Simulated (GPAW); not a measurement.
**Local fields in the sheet polarisability of GeCl2 (2H monolayer)**

Aim: the sheet polarisability of GeCl2 (2H monolayer), with and without local fields.

Calculated with GPAW 26.7.0; PBE and many-body steps on it, plane waves.

### Step 1. Set-up

The cell holds 3 atoms: 1 Ge and 2 Cl. Cell: a = 3.778 Å, b = 3.778 Å, c = 13.800 Å, α = 90.0°, β = 90.0°, γ = 120.0°. Vacuum lies along c.

Structure file:

```cif
data_structure
_symmetry_space_group_name_H-M 'P 1'
_symmetry_Int_Tables_number 1
_cell_length_a 3.7776
_cell_length_b 3.7776
_cell_length_c 13.8000
_cell_angle_alpha 90.000
_cell_angle_beta 90.000
_cell_angle_gamma 120.000
_cell_volume 170.54
loop_
_atom_site_label
_atom_site_type_symbol
_atom_site_fract_x
_atom_site_fract_y
_atom_site_fract_z
_atom_site_occupancy
Ge1 Ge 0.33333 0.66667 0.50000 1
Cl2 Cl 0.66667 0.33333 0.61877 1
Cl3 Cl 0.66667 0.33333 0.38123 1
```

The structure was relaxed with PBE. The runs that relaxed it are not among those shown.

### Step 2. Empty states on the mesh, 21×21×1 mesh, 226 bands

This step: GPAW 26.7.0; DFT, PBE, plane waves, PAW.

The sums over transitions need many empty states on a uniform mesh; this step solves for them.

Contents of run.py:

```python
import json
import numpy as np
from gpaw.mpi import world
from gpaw import GPAW

calc = GPAW('gs.gpw').fixed_density(kpts={'size': (21, 21, 1), 'gamma': True},
    nbands=263,
    convergence={'bands': 226},
    txt='nscf.txt')
calc.write('full.gpw', mode='all')
res = {}
kpts = calc.get_ibz_k_points()
res['kpts'] = kpts
res['eigenvalues'] = [calc.get_eigenvalues(kpt=k) for k in range(len(kpts))]
res['n_electrons'] = calc.get_number_of_electrons()

if world.rank == 0:
    with open('result.json', 'w') as f:
        json.dump(res, f, default=lambda x: x.tolist())
```

The run is started by

```console
$ mpirun -n 8 gpaw python run.py
```

Numbers of over 12 decimals in the logs are rounded to 6 here.

Log:

```text
Diagonalizing LCAO Hamiltonian
Converting LCAO to pw mode
convergence criteria:
- Maximum integral of absolute [eigenst]ate change: 4e-08 eV^2 / valence electron
maximum number of iterations: 100

SCF iterations
|iter     |     time |      energy | eigst |  dens |
|iter:   1|  |             | +4.56 |       |
|iter:   2|  |             | +3.37 |       |
|iter:   3|  |             | +2.25 |       |
[...]
|iter:  15|  |             | -7.00 |       |
|iter:  16|  |             | -7.34 |       |
|iter:  17|  |             | -7.64c|       |
SCF steps: 17
  __  _  _
 | _ |_)|_||  |
 |__||  | ||/\| - 26.7.0

Input parameters:
  mode=PW(ecut=450.000000),
  convergence={'bands': 226},
  gpts=array([20, 20, 70]),
  kpts=MonkhorstPack(size=(21, 21, 1), gamma=True),
  maxiter=100,
  nbands=263,
  occupations=Occupations(name='fermi-dirac', width=0.001, fixmagmom=False),
  parallel={},
  xc=XC(name='PBE')
# Writing to full.gpw (mode='all')
  [... matrices ...]

timing:  # [seconds]
  Total: 0.755  # ━━━━━━━━━━━━━━━━━━━━━━━━━━━━━━━━━━━━━━━━━━━━━━━━━━━━━━━━━━━
```

The job ended after 4.3 min (8 MPI ranks of Intel Xeon Platinum 8375C at 2.90GHz (Ice Lake), shared host; peak memory 2.6 GiB; 34 min of CPU time).

Numbers from this step:

| Quantity | Value |
| --- | --- |
| gap | 2.969 eV |
| k of the valence top | 0.2857, -0.1429, 0 |
| k of the conduction bottom | 0.4762, 0, 0 |
| least direct gap | 3.115 eV |
| k points computed | 48 |
| lowest point of the top converged band, above the valence top | 66.3116 eV |

On this mesh the gap is 2.969 eV.

### Step 3. RPA response

The response function is computed on a frequency grid, with local fields up to the given cutoff.

This step: linear response, RPA, on PBE, plane waves, PAW.

Contents of run.py:

```python
import json
import numpy as np
from gpaw.mpi import world
from gpaw.response.df import DielectricFunction

df = DielectricFunction('full.gpw',
    ecut=50,
    nbands=226,
    eta=0.2,
    frequencies={'type': 'nonlinear', 'domega0': 0.05, 'omega2': 10.0},
    intraband=False,
    truncation='2D',
    txt='df.txt')
res = {'optical': {}, 'eels': []}
for d in 'x':
    y0, y = df.get_polarizability(direction=d, xc='RPA', filename=None)
    res['optical'][d] = [y0.real, y0.imag, y.real, y.imag]
res['w'] = df.get_frequencies()
for q_c in [[0.0476190476, 0, 0], [0.2380952381, 0, 0], [0.4761904762, 0, 0], [0.7619047619, 0, 0], [1.2380952381, 0, 0]]:
    res['eels'].append(df.get_eels_spectrum(q_c=q_c, xc='RPA', filename=None))

if world.rank == 0:
    with open('result.json', 'w') as f:
        json.dump(res, f, default=lambda x: x.tolist())
```

The run is started by

```console
$ mpirun -n 8 gpaw python run.py
```

Log:

```text
Using integrator: PointIntegrator
NonLinearFrequencyDescriptor(from 0.000 to 84.961 eV, 377 points)
Nonperiodic BCs:  [False False  True]
Using integrator: PointIntegrator
NonLinearFrequencyDescriptor(from 0.000 to 84.961 eV, 377 points)
Nonperiodic BCs:  [False False  True]

Calculating chi0 body with:
    Ground state adapter containing:
    Number of spins: 1
    Number of kpoints: 441
    Number of irreducible kpoints: 48
    Number of completely occupied states: 9
    Number of partially occupied states: 9
    Occupied states memory: 3.84521484375 M / cpu

    Linear response parametrization:
    q_c: [0.0, 0.0, 0.0]
    Number of frequency points: 377
    Planewave cutoff: 50.0
    Number of bands: 226
    Number of planewaves: 135
    Broadening (eta): 0.2
    comm.size: 8
    kncomm.size: 8
    blockcomm.size: 1

    Memory estimate of potentially large arrays:
        chi0_wGG: 104.840469 M / cpu
Integrating chi0 body.

Symmetries of q_c:
    Direct symmetries (Uq -> q): 12
    Indirect symmetries (TUq -> q): 12
In total 24 allowed symmetries.

  [... matrices ...]
48 groups of equivalent kpoints. 89.115646% reduction.

Integral kind: spectral function

Calculating chi0 optical extensions with:
    Ground state adapter containing:
    Number of spins: 1
    Number of kpoints: 441
    Number of irreducible kpoints: 48
    Number of completely occupied states: 9
    Number of partially occupied states: 9
    Occupied states memory: 3.84521484375 M / cpu

    Linear response parametrization:
    Number of frequency points: 377
    Planewave cutoff: 50.0
    Number of bands: 226
    Number of planewaves: 135
    Broadening (eta): 0.2
Integrating chi0 head and wings.

Symmetries of q_c:
    Direct symmetries (Uq -> q): 12
    Indirect symmetries (TUq -> q): 12
In total 24 allowed symmetries.

  [... matrices ...]
48 groups of equivalent kpoints. 89.115646% reduction.

Integral kind: spectral function wings

Calculating chi0 body with:
    Ground state adapter containing:
    Number of spins: 1
    Number of kpoints: 441
    Number of irreducible kpoints: 48
    Number of completely occupied states: 9
    Number of partially occupied states: 9
    Occupied states memory: 3.84521484375 M / cpu

    Linear response parametrization:
    q_c: [0.0476190476, 0.0, 0.0]
    Number of frequency points: 377
    Planewave cutoff: 50.0
    Number of bands: 226
    Number of planewaves: 131
    Broadening (eta): 0.2
    comm.size: 8
    kncomm.size: 8
    blockcomm.size: 1

    Memory estimate of potentially large arrays:
        chi0_wGG: 98.719742 M / cpu
Integrating chi0 body.

Symmetries of q_c:
    Direct symmetries (Uq -> q): 4
    Indirect symmetries (TUq -> q): 0
In total 4 allowed symmetries.

  [... matrices ...]
231 groups of equivalent kpoints. 47.619048% reduction.

Integral kind: spectral function

[... 4 further calls ...]
```

It took 3.5 min on 8 MPI ranks; peak memory 4.8 GiB.

Numbers from this step:

```
static polarisability of the sheet (Å) : 1.871
the same without local fields          : 2.297
```

The static value is 1.87.

RPA, broadening 0.2 eV. The Im polarisability of the sheet by photon energy; read off at these points:

```tsv
photon energy (eV)	xx, no local fields (Å)	xx, local fields (Å)
0.0	0	0
1.0	0.0357	0.0266
2.0	0.104	0.0741
3.0	0.593	0.319
3.6	1.94	1.32
4.0	1.55	1.15
5.0	4.59	4.81
5.2	4.33	4.82
5.8	4.86	3.70
6.0	4.82	3.75
7.0	1.20	1.27
8.0	0.662	0.623
9.0	1.19	0.777
10.0	1.33	0.661
11.0	1.85	0.931
11.2	1.95	1.08
12.0	1.30	0.895
13.0	0.975	0.958
14.0	0.658	0.589
15.0	0.473	0.373
16.0	0.491	0.381
17.0	0.392	0.335
18.0	0.390	0.260
19.0	0.296	0.258
20.0	0.235	0.290
21.0	0.178	0.246
22.0	0.128	0.233
23.0	0.0916	0.239
24.0	0.0647	0.190
25.0	0.0552	0.171
26.0	0.0502	0.156
27.0	0.0400	0.137
28.0	0.0320	0.140
29.0	0.0305	0.132
30.0	0.0243	0.120
31.0	0.0185	0.0964
32.0	0.0161	0.0704
33.0	0.0156	0.0609
34.0	0.0143	0.0528
35.0	0.0131	0.0485
36.0	0.0103	0.0345
37.0	0.00839	0.0221
38.0	0.00760	0.0167
39.0	0.00782	0.0144
```

### Step 4. RPA response, local-field cutoff (21×21×1 mesh, 226 bands, screening to 15 eV, broadening 0.2 eV)

Edit run.py of step 3 so:

```diff
@@ -6,3 +6,3 @@
 df = DielectricFunction('full.gpw',
-    ecut=50,
+    ecut=15,
     nbands=226,
@@ -18,3 +18,3 @@
 res['w'] = df.get_frequencies()
-for q_c in [[0.0476190476, 0, 0], [0.2380952381, 0, 0], [0.4761904762, 0, 0], [0.7619047619, 0, 0], [1.2380952381, 0, 0]]:
+for q_c in [[0.4761904762, 0, 0]]:
     res['eels'].append(df.get_eels_spectrum(q_c=q_c, xc='RPA', filename=None))
```

The run is started by

```console
$ mpirun -n 8 gpaw python run.py
```

Log:

```text
Using integrator: PointIntegrator
NonLinearFrequencyDescriptor(from 0.000 to 84.961 eV, 377 points)
Nonperiodic BCs:  [False False  True]
Using integrator: PointIntegrator
NonLinearFrequencyDescriptor(from 0.000 to 84.961 eV, 377 points)
Nonperiodic BCs:  [False False  True]

Calculating chi0 body with:
    Ground state adapter containing:
    Number of spins: 1
    Number of kpoints: 441
    Number of irreducible kpoints: 48
    Number of completely occupied states: 9
    Number of partially occupied states: 9
    Occupied states memory: 3.84521484375 M / cpu

    Linear response parametrization:
    q_c: [0.0, 0.0, 0.0]
    Number of frequency points: 377
    Planewave cutoff: 15.0
    Number of bands: 226
    Number of planewaves: 27
    Broadening (eta): 0.2
    comm.size: 8
    kncomm.size: 8
    blockcomm.size: 1

    Memory estimate of potentially large arrays:
        chi0_wGG: 4.193619 M / cpu
Integrating chi0 body.

Symmetries of q_c:
    Direct symmetries (Uq -> q): 12
    Indirect symmetries (TUq -> q): 12
In total 24 allowed symmetries.

  [... matrices ...]
48 groups of equivalent kpoints. 89.115646% reduction.

Integral kind: spectral function

Calculating chi0 optical extensions with:
    Ground state adapter containing:
    Number of spins: 1
    Number of kpoints: 441
    Number of irreducible kpoints: 48
    Number of completely occupied states: 9
    Number of partially occupied states: 9
    Occupied states memory: 3.84521484375 M / cpu

    Linear response parametrization:
    Number of frequency points: 377
    Planewave cutoff: 15.0
    Number of bands: 226
    Number of planewaves: 27
    Broadening (eta): 0.2
Integrating chi0 head and wings.

Symmetries of q_c:
    Direct symmetries (Uq -> q): 12
    Indirect symmetries (TUq -> q): 12
In total 24 allowed symmetries.

  [... matrices ...]
48 groups of equivalent kpoints. 89.115646% reduction.

Integral kind: spectral function wings

Calculating chi0 body with:
    Ground state adapter containing:
    Number of spins: 1
    Number of kpoints: 441
    Number of irreducible kpoints: 48
    Number of completely occupied states: 9
    Number of partially occupied states: 9
    Occupied states memory: 3.84521484375 M / cpu

    Linear response parametrization:
    q_c: [0.4761904762, 0.0, 0.0]
    Number of frequency points: 377
    Planewave cutoff: 15.0
    Number of bands: 226
    Number of planewaves: 24
    Broadening (eta): 0.2
    comm.size: 8
    kncomm.size: 8
    blockcomm.size: 1

    Memory estimate of potentially large arrays:
        chi0_wGG: 3.3134765625 M / cpu
Integrating chi0 body.

Symmetries of q_c:
    Direct symmetries (Uq -> q): 4
    Indirect symmetries (TUq -> q): 0
In total 4 allowed symmetries.

  [... matrices ...]
231 groups of equivalent kpoints. 47.619048% reduction.

Integral kind: spectral function
```

Run time: 48 s. Hardware: 8 MPI ranks; peak memory 3 GiB.

This step gave:

| Quantity | Value |
| --- | --- |
| static polarisability of the sheet (Å) | 2.001 |
| the same without local fields | 2.297 |

The static value is 2.00.

### Step 5. RPA response, fewer bands (21×21×1 mesh, 14 bands, screening to 50 eV, broadening 0.2 eV)

Edit run.py of step 4 so:

```diff
@@ -6,4 +6,4 @@
 df = DielectricFunction('full.gpw',
-    ecut=15,
-    nbands=226,
+    ecut=50,
+    nbands=14,
     eta=0.2,
@@ -18,3 +18,3 @@
 res['w'] = df.get_frequencies()
-for q_c in [[0.4761904762, 0, 0]]:
+for q_c in []:
     res['eels'].append(df.get_eels_spectrum(q_c=q_c, xc='RPA', filename=None))
```

The run is started by

```console
$ mpirun -n 8 gpaw python run.py
```

Log:

```text
Using integrator: PointIntegrator
NonLinearFrequencyDescriptor(from 0.000 to 24.058 eV, 242 points)
Nonperiodic BCs:  [False False  True]
Using integrator: PointIntegrator
NonLinearFrequencyDescriptor(from 0.000 to 24.058 eV, 242 points)
Nonperiodic BCs:  [False False  True]

Calculating chi0 body with:
    Ground state adapter containing:
    Number of spins: 1
    Number of kpoints: 441
    Number of irreducible kpoints: 48
    Number of completely occupied states: 9
    Number of partially occupied states: 9
    Occupied states memory: 3.84521484375 M / cpu

    Linear response parametrization:
    q_c: [0.0, 0.0, 0.0]
    Number of frequency points: 242
    Planewave cutoff: 50.0
    Number of bands: 14
    Number of planewaves: 135
    Broadening (eta): 0.2
    comm.size: 8
    kncomm.size: 8
    blockcomm.size: 1

    Memory estimate of potentially large arrays:
        chi0_wGG: 67.298126 M / cpu
Integrating chi0 body.

Symmetries of q_c:
    Direct symmetries (Uq -> q): 12
    Indirect symmetries (TUq -> q): 12
In total 24 allowed symmetries.

  [... matrices ...]
48 groups of equivalent kpoints. 89.115646% reduction.

Integral kind: spectral function

Calculating chi0 optical extensions with:
    Ground state adapter containing:
    Number of spins: 1
    Number of kpoints: 441
    Number of irreducible kpoints: 48
    Number of completely occupied states: 9
    Number of partially occupied states: 9
    Occupied states memory: 3.84521484375 M / cpu

    Linear response parametrization:
    Number of frequency points: 242
    Planewave cutoff: 50.0
    Number of bands: 14
    Number of planewaves: 135
    Broadening (eta): 0.2
Integrating chi0 head and wings.

Symmetries of q_c:
    Direct symmetries (Uq -> q): 12
    Indirect symmetries (TUq -> q): 12
In total 24 allowed symmetries.

  [... matrices ...]
48 groups of equivalent kpoints. 89.115646% reduction.

Integral kind: spectral function wings
```

Wall time 8.4 s (8 MPI ranks); peak memory 3.6 GiB; 65 s of CPU time.

Numbers from this step:

| Quantity | Value |
| --- | --- |
| static polarisability of the sheet (Å) | 1.653 |
| the same without local fields | 1.905 |

### Step 6. RPA response, scissors (21×21×1 mesh, 226 bands, screening to 50 eV, broadening 0.2 eV)

Edit run.py of step 5 so:

```diff
@@ -7,3 +7,3 @@
     ecut=50,
-    nbands=14,
+    nbands=226,
     eta=0.2,
@@ -12,2 +12,3 @@
     truncation='2D',
+    eshift=1.5,
     txt='df.txt')
```

The run is started by

```console
$ mpirun -n 8 gpaw python run.py
```

Log:

```text
Using integrator: PointIntegrator
NonLinearFrequencyDescriptor(from 0.000 to 84.961 eV, 377 points)
Nonperiodic BCs:  [False False  True]
Using integrator: PointIntegrator
NonLinearFrequencyDescriptor(from 0.000 to 84.961 eV, 377 points)
Nonperiodic BCs:  [False False  True]

Calculating chi0 body with:
    Ground state adapter containing:
    Number of spins: 1
    Number of kpoints: 441
    Number of irreducible kpoints: 48
    Number of completely occupied states: 9
    Number of partially occupied states: 9
    Occupied states memory: 3.84521484375 M / cpu

[...]
Number of spins: 1
    Number of kpoints: 441
    Number of irreducible kpoints: 48
    Number of completely occupied states: 9
    Number of partially occupied states: 9
    Occupied states memory: 3.84521484375 M / cpu

    Linear response parametrization:
    Number of frequency points: 377
    Planewave cutoff: 50.0
    Number of bands: 226
    Number of planewaves: 135
    Broadening (eta): 0.2
Integrating chi0 head and wings.

Symmetries of q_c:
    Direct symmetries (Uq -> q): 12
    Indirect symmetries (TUq -> q): 12
In total 24 allowed symmetries.

  [... matrices ...]
48 groups of equivalent kpoints. 89.115646% reduction.

Integral kind: spectral function wings
```

It took 22 s on 8 MPI ranks; peak memory 4.6 GiB; 2.9 min of CPU time.

This step gave:

```yaml
static_polarisability_of_the_sheet_a: 1.517
the_same_without_local_fields: 1.827
```

The static value is 1.52.

### Step 7. RPA response, q off the mesh (21×21×1 mesh, 226 bands, screening to 30 eV, broadening 0.2 eV)

Edit run.py of step 6 so:

```diff
@@ -6,3 +6,3 @@
 df = DielectricFunction('full.gpw',
-    ecut=50,
+    ecut=30,
     nbands=226,
@@ -12,3 +12,2 @@
     truncation='2D',
-    eshift=1.5,
     txt='df.txt')
@@ -19,3 +18,3 @@
 res['w'] = df.get_frequencies()
-for q_c in []:
+for q_c in [[0.137, 0, 0]]:
     res['eels'].append(df.get_eels_spectrum(q_c=q_c, xc='RPA', filename=None))
```

The run is started by

```console
$ mpirun -n 8 gpaw python run.py
```

Log:

```text
Using integrator: PointIntegrator
NonLinearFrequencyDescriptor(from 0.000 to 84.961 eV, 377 points)
Nonperiodic BCs:  [False False  True]
Using integrator: PointIntegrator
NonLinearFrequencyDescriptor(from 0.000 to 84.961 eV, 377 points)
Nonperiodic BCs:  [False False  True]

Calculating chi0 body with:
    Ground state adapter containing:
    Number of spins: 1
    Number of kpoints: 441
    Number of irreducible kpoints: 48
    Number of completely occupied states: 9
    Number of partially occupied states: 9
    Occupied states memory: 3.84521484375 M / cpu

[...]
Number of frequency points: 377
    Planewave cutoff: 30.0
    Number of bands: 226
    Number of planewaves: 65
    Broadening (eta): 0.2
    comm.size: 8
    kncomm.size: 8
    blockcomm.size: 1

    Memory estimate of potentially large arrays:
        chi0_wGG: 24.304581 M / cpu
Integrating chi0 body.

Symmetries of q_c:
    Direct symmetries (Uq -> q): 4
    Indirect symmetries (TUq -> q): 0
In total 4 allowed symmetries.

  [... matrices ...]
231 groups of equivalent kpoints. 47.619048% reduction.

Integral kind: spectral function

--- the script ended with ---
ValueError: Requested k-point is not on the grid. Please check that your q-points of interest are commensurate with the k-point grid.
```

Wall time 30 s (8 MPI ranks); peak memory 3.3 GiB.

The run stopped with an error after 30 s.

The program's words: ValueError: Requested k-point is not on the grid. Please check that your q-points of interest are commensurate with the k-point grid.

The fault put into this input: q off the mesh.

### Step 8. The runs together

Times are wall times on 8 MPI ranks of Intel Xeon Platinum 8375C at 2.90GHz (Ice Lake), shared host, good to a factor of about two.

The polarisability of a sheet is α = (ε − 1) L / 4π, with L the height of the cell, and does not depend on L.

```tsv
run	static polarisability (Å)	without local fields	time
RPA response	1.87	2.30	3.5 min
RPA response, local-field cutoff (21×21×1 mesh, 226 bands, screening to 15 eV, broadening 0.2 eV)	2.00	2.30	48 s
RPA response, fewer bands (21×21×1 mesh, 14 bands, screening to 50 eV, broadening 0.2 eV)	1.65	1.91	8.4 s
RPA response, scissors (21×21×1 mesh, 226 bands, screening to 50 eV, broadening 0.2 eV)	1.52	1.83	22 s
```

### Step 9. Summary of results

| Property | Result |
| --- | --- |
| RPA response | static polarisability (Å) 1.87 |
| RPA response, local-field cutoff (21×21×1 mesh, 226 bands, screening to 15 eV, broadening 0.2 eV) | static polarisability (Å) 2.00 |
| RPA response, fewer bands (21×21×1 mesh, 14 bands, screening to 50 eV, broadening 0.2 eV) | static polarisability (Å) 1.65 |
| RPA response, scissors (21×21×1 mesh, 226 bands, screening to 50 eV, broadening 0.2 eV) | static polarisability (Å) 1.52 |

In words: In the optical limit the electronic static polarisability (Å) is 1.87, against 2.30 without local fields. RPA response, local-field cutoff (21×21×1 mesh, 226 bands, screening to 15 eV, broadening 0.2 eV): static polarisability (Å) = 2.00. RPA response, fewer bands (21×21×1 mesh, 14 bands, screening to 50 eV, broadening 0.2 eV): static polarisability (Å) = 1.65. RPA response, scissors (21×21×1 mesh, 226 bands, screening to 50 eV, broadening 0.2 eV): static polarisability (Å) = 1.52. ε(0) converges slowly with a Γ-centred mesh, and this one is not shown settled. Unless a shift is named, the levels are those of the density functional, and only a kernel with a long-range part can bind an exciton.

[Paths, hosts, dates, memory and timing lines, banners, echoed tables and standing remarks are left out of the program output.]

[Logs are printed without paths, hosts, clocks, repeated set-up lines and the standing remarks that a program may print on its own settings, such as how far it seeks lower states.]

[Runs of the session that timed out or met a known fault of the program may be left out.]

[Hosts, paths, dates, database ids (printed as entryN), source tags and the programs' standing remarks are cut or masked in the printed files.]
